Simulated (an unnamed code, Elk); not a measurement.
## Dielectric function and optical constants of MoS3 (model structure)

Aim: the dielectric function of MoS3 (model structure), and the optical constants that follow from it. The cell was made here by substitution or stacking, whether or not such a phase is known. It was built so: All O replaced by S and W replaced by Mo in the Pm-3m structure of WO3. The cell is first relaxed with the unnamed code.

Calculated with Elk 11.2.3 (patched build); DFT, PBE, all-electron APW+lo, Dirac cores, scalar-relativistic bands, independent-particle optical response without local fields.

### Step 1. Starting point

The structure is cubic, space group Pm-3m (No. 221). The conventional cell has a = 4.843 Å, b = 4.843 Å, c = 4.843 Å, α = 90.00°, β = 90.00°, γ = 90.00°. Nearest to Mo lie 6 S at 2.42 Å. S has 2 Mo at 2.42 Å nearest. All O replaced by S and W replaced by Mo in the Pm-3m structure of WO3. Farther neighbours and most contacts between anions are not listed.

### Step 2. Relaxation

Spectra hang on bond lengths, so the cell is first brought to its minimum.

This step: DFT, PBE, plane-wave PAW, default files, scalar-relativistic, relaxation (unnamed code).

File input.yaml:

```yaml
crystal:
  lattice:
    - [4.84339554, 0.0, 0.0]
    - [0.0, 4.84339554, 0.0]
    - [0.0, 0.0, 4.84339554]
  atoms:
    - { symbol: Mo, position: [0.0, 0.0, 0.0] }
    - { symbol: S, position: [0.5, 0.0, 0.0] }
    - { symbol: S, position: [0.0, 0.5, 0.0] }
    - { symbol: S, position: [0.0, 0.0, 0.5] }
kpoints:
  mp_grid: { grid: [5, 5, 5] }
scf:
  occupations: { method: fermi_dirac, width: 0.05 }
hamiltonian:
  xc: pbe
output:
  forces: true
  stress: true
relax:
  f_tol: 0.02
  max_steps: 50
  cell: {}
```

On the command line:

```sh
> dft run input.yaml --threads 4 --pin off --max-ram 8192MiB --backend cpu --events-out ev --progress --plain --runs-dir out
```

Numbers of over 12 decimals in the logs are rounded to 6 here.

The log of the run:

```text
Engine: dft, aarch64-unknown-linux-gnu
Pseudopotentials: kind: paw
Pseudopotential: Mo, paw, valence charge 14, recommended cutoff 420 eV (normal), Mo.paw
Pseudopotential: S, paw, valence charge 6, recommended cutoff 420 eV (normal), S.paw
Functional definition: PBE
  parameter kappa = 0.804
  parameter beta = 0.066725
  exchange = pbe_x(kappa = kappa, mu = beta*pi^2/3)
  correlation = pbe_c(beta = beta)
Crystal: 4 atoms, lattice volume = 113.619 Å³
Basis set: ecut = 420 eV, 2205 PW (Γ), exchange–correlation on 72×72×72 points (8 copies of the dense FFT grid, shifted against one another)
Bands: 20, of which v1, the nominal top of the filled ones, is band 16 counted from 1 (15 counted from 0)
Symmetry: 48 space group operations
Space group: Pm-3m (ITA 221), of the structure as read, at distance tolerance 4.8e-5 Å
k-points: 10 of 125
Non-local potential: Mo, projectors of the file, l = 0: 3, l = 1: 2, l = 2: 2, l = 3: 1
Non-local potential: S, projectors of the file, l = 0: 2, l = 1: 2, l = 2: 2
PAW form: soft (Blöchl's): semilocal exchange-correlation on the pseudo side does not see the compensation charge
PAW one-centre angular grid: Mo, 590 points (default); XC on 64 Gauss nodes
PAW one-centre angular grid: S, 110 points (default); XC on 64 Gauss nodes
Initial density: superposition of atomic densities (neutral atoms: chi_scale 0, normalization atom), corrected by the library's trained network
Initial wavefunctions: pseudopotential atomic-orbital guess
Functional: x = pbe(κ = 0.804, μ = 0.219515), c = pbe(β = 0.066725)
SCF iter   1: F=—  HF=-7661.887073 eV  |F-HF|=—  |Δ(HF+E_count)|=         —  Δρ=2.69e-3  dr2=1.61e-2  ethr=1.77e-3  ⟨swp⟩=6.2  Hψ=2185  notcnv=0
automatic band count: the SCF goes on with 24 bands, as 20 were too few: the levels above may hold too much charge
preconditioner: auto → LDOS  [metal: Δε(μ)=0.049 eV  Ē_g=8.919 eV  σ=0.050 eV  W_gap=0.23  n_scr=18 (ndim 8)  ℏωp=17.1 eV  f_vac=0.181  D(μ)=7.76/eV (n_scr^D=80)  β→1.0]
SCF iter   2: F=—  HF=-7661.889879 eV  |F-HF|=—  |Δ(HF+E_count)|=   2.81e-3  Δρ=5.51e-4  dr2=2.07e-4  ethr=5.03e-5  ⟨swp⟩=2.6  Hψ=510  notcnv=0  defer=4
SCF iter   3: F=—  HF=-7661.890036 eV  |F-HF|=—  |Δ(HF+E_count)|=   1.57e-4  Δρ=1.56e-4  dr2=5.35e-5  ethr=6.46e-7  ⟨swp⟩=2.0  Hψ=463  notcnv=0  defer=4
SCF iter   4: F=—  HF=-7661.890243 eV  |F-HF|=—  |Δ(HF+E_count)|=   2.07e-4  Δρ=3.64e-5  dr2=3.62e-6  ethr=1.67e-7  ⟨swp⟩=1.5  Hψ=255  notcnv=0  defer=4
SCF iter   5: F=—  HF=-7661.890242 eV  |F-HF|=—  |Δ(HF+E_count)|=   9.47e-7  Δρ=1.21e-5  dr2=2.41e-7  ethr=1.13e-8  ⟨swp⟩=2.6  Hψ=365  notcnv=0  defer=4
SCF iter   6: F=-7661.890242 eV  HF=-7661.890242 eV  |F-HF|=8.49e-9  |Δ(HF+E_count)|=   4.96e-9  Δρ=2.46e-6  dr2=1.19e-8  ethr=3.13e-10  ⟨swp⟩=4.0  Hψ=783  notcnv=0
SCF 1 converged in 6 iterations: F = -7661.890242 eV  dr2 = 1.19e-8
  greatest PAW one-centre occupation: 0.998 electrons in one spin orbital (limit 2), on the Mo atom at site 0 (counted from 0), in its partial waves of l = 0
relax step   1: F+E_penalty+E_count = -7661.89024181 eV  Δ(F+E_penalty+E_count) = +0.000e0 eV  max|allowed force component| = 2.646e-29 eV/Å  Δτ_max = 0.0000 Å  P = -6.702 GPa  Ω = 113.619 Å³  (6 SCF iters, dr2 threshold 1.00e-7 eV, accepted)
Crystal: 4 atoms, lattice volume = 100.757 Å³
Basis set: ecut = 420 eV, 1935 PW (Γ), exchange–correlation on 72×72×72 points (8 copies of the dense FFT grid, shifted against one another)
Bands: 24, of which v1, the nominal top of the filled ones, is band 16 counted from 1 (15 counted from 0)
Initial density: handed on by an earlier stage of this run
Initial wavefunctions: those handed on with the density
iter 1 solved again at ethr=1.52e-4 eV; its pass at ethr=3.10e-3 eV (dr2=4.85e-2 eV) is discarded
SCF iter   1: F=—  HF=-7662.139969 eV  |F-HF|=—  |Δ(HF+E_count)|=         —  Δρ=6.13e-3  dr2=4.93e-2  ethr=1.52e-4  ⟨swp⟩=1.5  Hψ=1358  notcnv=0
preconditioner: auto → LDOS  [metal: Δε(μ)=0.029 eV  Ē_g=9.546 eV  σ=0.050 eV  W_gap=0.14  n_scr=18 (ndim 8)  ℏωp=18.1 eV  f_vac=0.137  D(μ)=8.73/eV (n_scr^D=92)  β→1.0]
SCF iter   2: F=—  HF=-7662.124083 eV  |F-HF|=—  |Δ(HF+E_count)|=   1.59e-2  Δρ=2.20e-3  dr2=3.00e-3  ethr=1.52e-4  ⟨swp⟩=2.2  Hψ=439  notcnv=0
SCF iter   3: F=—  HF=-7662.124797 eV  |F-HF|=—  |Δ(HF+E_count)|=   7.14e-4  Δρ=6.66e-4  dr2=7.31e-4  ethr=9.36e-6  ⟨swp⟩=2.7  Hψ=399  notcnv=0
SCF iter   4: F=—  HF=-7662.124753 eV  |F-HF|=—  |Δ(HF+E_count)|=   4.41e-5  Δρ=2.07e-4  dr2=5.27e-5  ethr=2.28e-6  ⟨swp⟩=2.0  Hψ=365  notcnv=0
SCF iter   5: F=—  HF=-7662.124792 eV  |F-HF|=—  |Δ(HF+E_count)|=   3.90e-5  Δρ=6.32e-5  dr2=6.20e-6  ethr=1.65e-7  ⟨swp⟩=2.3  Hψ=378  notcnv=0
SCF iter   6: F=-7662.124792 eV  HF=-7662.124792 eV  |F-HF|=2.73e-7  |Δ(HF+E_count)|=   3.82e-7  Δρ=1.25e-5  dr2=3.05e-7  ethr=1.25e-9  ⟨swp⟩=3.5  Hψ=856  notcnv=0
SCF 2 converged in 6 iterations: F = -7662.124792 eV  dr2 = 3.05e-7
relax step   2: F+E_penalty+E_count = -7662.12479162 eV  Δ(F+E_penalty+E_count) = -2.345e-1 eV  max|allowed force component| = 1.329e-30 eV/Å  Δτ_max = 0.0000 Å  P = +1.866 GPa  Ω = 100.757 Å³  energy of the carried Pulay correction = +6.388e-4 eV  (6 SCF iters, dr2 threshold 4.00e-7 eV, accepted)
Crystal: 4 atoms, lattice volume = 103.303 Å³
Basis set: ecut = 420 eV, 2007 PW (Γ), exchange–correlation on 72×72×72 points (8 copies of the dense FFT grid, shifted against one another)
iter 1 solved again at ethr=1.39e-5 eV; its pass at ethr=3.10e-3 eV (dr2=4.45e-3 eV) is discarded
SCF iter   1: F=—  HF=-7662.137340 eV  |F-HF|=—  |Δ(HF+E_count)|=         —  Δρ=1.50e-3  dr2=4.00e-3  ethr=1.39e-5  ⟨swp⟩=1.6  Hψ=1290  notcnv=0
preconditioner: auto → LDOS  [metal: Δε(μ)=0.009 eV  Ē_g=9.383 eV  σ=0.050 eV  W_gap=0.05  n_scr=18 (ndim 8)  ℏωp=17.9 eV  f_vac=0.160  D(μ)=8.10/eV (n_scr^D=80)  β→1.0]
SCF iter   2: F=—  HF=-7662.136341 eV  |F-HF|=—  |Δ(HF+E_count)|=   9.99e-4  Δρ=4.87e-4  dr2=1.52e-4  ethr=1.25e-5  ⟨swp⟩=2.6  Hψ=378  notcnv=0
SCF iter   3: F=—  HF=-7662.136442 eV  |F-HF|=—  |Δ(HF+E_count)|=   1.01e-4  Δρ=1.22e-4  dr2=2.71e-5  ethr=4.74e-7  ⟨swp⟩=2.1  Hψ=367  notcnv=0
SCF iter   4: F=—  HF=-7662.136439 eV  |F-HF|=—  |Δ(HF+E_count)|=   2.71e-6  Δρ=4.49e-5  dr2=2.60e-6  ethr=8.46e-8  ⟨swp⟩=2.7  Hψ=387  notcnv=0
SCF iter   5: F=-7662.136439 eV  HF=-7662.136439 eV  |F-HF|=2.58e-7  |Δ(HF+E_count)|=   2.81e-7  Δρ=1.41e-5  dr2=3.17e-7  ethr=1.25e-9  ⟨swp⟩=4.9  Hψ=841  notcnv=0
SCF 3 converged in 5 iterations: F = -7662.136439 eV  dr2 = 3.17e-7
relax step   3: F+E_penalty+E_count = -7662.13643897 eV  Δ(F+E_penalty+E_count) = -1.165e-2 eV  max|allowed force component| = 1.315e-30 eV/Å  Δτ_max = 0.0000 Å  P = -0.334 GPa  Ω = 103.303 Å³  energy of the carried Pulay correction = +5.063e-4 eV  (5 SCF iters, dr2 threshold 4.00e-7 eV, accepted)
[...]
relax step   4: F+E_penalty+E_count = -7662.13688591 eV  Δ(F+E_penalty+E_count) = -4.469e-4 eV  max|allowed force component| = 5.382e-31 eV/Å  Δτ_max = 0.0000 Å  P = -0.012 GPa  Ω = 102.909 Å³  energy of the carried Pulay correction = +5.266e-4 eV  (4 SCF iters, dr2 threshold 2.79e-7 eV, accepted)
Basis set: ecut = 420 eV, 2007 PW (Γ), exchange–correlation on 64×64×64 points (8 copies of the dense FFT grid, shifted against one another)
Initial wavefunctions: pseudopotential atomic-orbital guess (no wavefunctions were taken with the density)
iter 1 solved again at ethr=5.21e-7 eV; its pass at ethr=3.10e-3 eV (dr2=1.67e-4 eV) is discarded
SCF iter   1: F=—  HF=-7662.135886 eV  |F-HF|=—  |Δ(HF+E_count)|=         —  Δρ=9.55e-5  dr2=1.38e-6  ethr=5.21e-7  ⟨swp⟩=3.1  Hψ=1866  notcnv=0
preconditioner: auto → LDOS  [metal: Δε(μ)=0.035 eV  Ē_g=9.409 eV  σ=0.050 eV  W_gap=0.17  n_scr=18 (ndim 8)  ℏωp=17.9 eV  f_vac=0.157  D(μ)=8.30/eV (n_scr^D=92)  β→1.0]
SCF iter   2: F=—  HF=-7662.136288 eV  |F-HF|=—  |Δ(HF+E_count)|=   4.02e-4  Δρ=1.46e-5  dr2=1.39e-7  ethr=4.30e-9  ⟨swp⟩=2.1  Hψ=409  notcnv=0
SCF iter   3: F=—  HF=-7662.136288 eV  |F-HF|=—  |Δ(HF+E_count)|=   3.13e-8  Δρ=3.25e-6  dr2=1.36e-8  ethr=4.35e-10  ⟨swp⟩=2.0  Hψ=374  notcnv=0
SCF iter   4: F=—  HF=-7662.136288 eV  |F-HF|=—  |Δ(HF+E_count)|=  9.00e-11  Δρ=6.21e-7  dr2=5.70e-10  ethr=4.26e-11  ⟨swp⟩=2.3  Hψ=391  notcnv=0
SCF iter   5: F=—  HF=-7662.136288 eV  |F-HF|=—  |Δ(HF+E_count)|=  7.37e-11  Δρ=1.86e-7  dr2=4.30e-11  ethr=1.78e-12  ⟨swp⟩=2.8  Hψ=395  notcnv=0
SCF iter   6: F=-7662.136288 eV  HF=-7662.136288 eV  |F-HF|=3.64e-12  |Δ(HF+E_count)|=  4.55e-12  Δρ=5.41e-8  dr2=5.22e-12  ethr=1.00e-12  ⟨swp⟩=4.0  Hψ=737  notcnv=0
SCF 5 converged in 6 iterations: F = -7662.136288 eV  dr2 = 5.22e-12
relax step   5: F+E_penalty+E_count = -7662.13628828 eV  Δ(F+E_penalty+E_count) = +5.976e-4 eV  max|allowed force component| = 6.718e-31 eV/Å  Δτ_max = 0.0000 Å  P = -0.009 GPa  Ω = 102.909 Å³  stress off target by 9.38e-3 GPa  SCF on the basis re-selected at this cell (its energy is not comparable with the rows above)  (6 SCF iters)
basis re-selected at this cell: Δ(F+E_penalty+E_count) = +5.976e-4 eV, ΔP = +0.003 GPa vs the last step (what re-selecting the basis moved, of the pressure what is left beyond the Pulay correction that the steps carried, after the strain that the cell walked since its last selection, with what the two solves' SCF thresholds leave and, on support functions, any second-order correction that the steps lacked; it is no measure of the basis error at this ecutwfc). The dense FFT grid was sized anew with the basis: this SCF ran on 32×32×32 points, the steps before it on 36×36×36, so part of this shift can come from that change (see relax.cell in the input reference). [rest of the remark cut]
SCF converged after 6 iterations
Free energy (F): -7662.136288 eV
Harris-Foulkes:  -7662.136288 eV  (|F-HF|=3.64e-12)
Internal energy: -7662.072574 eV  (E = F + TS)
E sigma→0 (E₀):  -7662.104431 eV
Entropy (-TS):   -0.063714 eV (-15.929 meV/atom)
Fermi energy:    5.096784 eV
--- Per-component energies (eV) ---
  E_band       = -311.928311
  E_kinetic    = 757.033899
  E_local      = -2508.817258  (includes V_loc(G=0)·N_el)
  E_nonlocal   = 226.426588
  E_hartree    = 928.902547
  E_xc         = -471.607342
  E_vxc        = -486.897205  (∫ρ·V_xc dr)
  E_paw        = -5001.204744  (= ΣΔE_a)
  E_vpaw       = -157.479544  (= ΣTr[D̂ρ^β])
  E_aug_tail   = 0.000043  (compensation charges beyond the density's cutoff)
  E_ewald      = -1592.806307
  E_smearing   = -0.063714  (= −TS)
  E_closure    = -0.000000  (closes the sum)
  Σ components = -7662.136288   (vs F -7662.136288, Δ=0.00e0)
--- Forces (eV/Å), atoms counted from 1 ---
  atom   1  Mo    -0.00000000    -0.00000000    -0.00000000
  atom   2  S      0.00000000    -0.00000000    -0.00000000
  atom   3  S     -0.00000000     0.00000000     0.00000000
  atom   4  S      0.00000000    -0.00000000    -0.00000000
  max |Σ_I F_I| component: 1.19e-30 eV/Å
--- Stress (GPa, compression-positive) ---
       -0.009379       0.000000       0.000000
        0.000000      -0.009379      -0.000000
        0.000000      -0.000000      -0.009379
  P = ⅓ Tr σ = -0.0094 GPa (-0.094 kbar)
--- Relaxed structure (4 steps of the walk, 4 accepted, 1 SCFs on fresh bases) ---
  F+E_penalty+E_count = -7662.13628828 eV   max|allowed force component| = 6.718e-31 eV/Å   (the final SCF, on the basis selected at the relaxed cell)
  cell:  # Å, volume = 102.9087 Å³
    - [4.686163, 0, 0]
    - [0, 4.686163, 0]
    - [0, 0, 4.686163]
  atoms:
    - { symbol: Mo, position: [0, 0, 0] }
    - { symbol: S, position: [0.5, 0, 0] }
    - { symbol: S, position: [0, 0.5, 0] }
    - { symbol: S, position: [0, 0, 0.5] }
```

Elapsed: 2.1 s, on 4 threads of Arm Neoverse V2, shared host; peak memory 0.38 GiB.

Relaxation path:

```tsv
step	energy less that of the first step (eV)	largest force component (eV/Å)	pressure (GPa)	volume (Å³)
1	0.0000	0.0000	-6.70	113.62
2	-0.2345	0.0000	1.87	100.76
3	-0.2462	0.0000	-0.33	103.30
4	-0.2466	0.0000	-0.01	102.91
5*	-0.2460	0.0000	-0.01	102.91
```

Relaxation steps marked * repeat the geometry before them on a plane-wave basis chosen anew for their cell, so energy and pressure can jump there.

Forces are held to the 48 operations that the run works with; a distortion that breaks them can't arise in this run.

```tsv
conventional cell, symmetrised	before	after	change
a (Å)	4.843	4.686	-3.2 %
b (Å)	4.843	4.686	-3.2 %
c (Å)	4.843	4.686	-3.2 %
volume (Å³/atom)	28.40	25.73	-9.4 %
```

The relaxed structure:

```cif
data_structure
_symmetry_space_group_name_H-M 'P 1'
_symmetry_Int_Tables_number 1
_cell_length_a 4.6862
_cell_length_b 4.6862
_cell_length_c 4.6862
_cell_angle_alpha 90.000
_cell_angle_beta 90.000
_cell_angle_gamma 90.000
_cell_volume 102.91
loop_
_atom_site_label
_atom_site_type_symbol
_atom_site_fract_x
_atom_site_fract_y
_atom_site_fract_z
_atom_site_occupancy
Mo1 Mo 0.00000 0.00000 0.00000 1
S2 S 0.50000 0.00000 0.00000 1
S3 S 0.00000 0.50000 0.00000 1
S4 S 0.00000 0.00000 0.50000 1
```

The relaxation ends with a pressure of -0.01 GPa.

(Part 1 of 2 ends here.)

[Machine, clock and banner lines and Python warnings are left out of the logs.]

[Logs are printed without paths, hosts, clocks, repeated set-up lines and the standing remarks that a program may print on its own settings, such as how far it seeks lower states.]

[Hosts, paths, dates, database ids (printed as entryN), source tags and the programs' standing remarks are cut or masked in the printed files.]
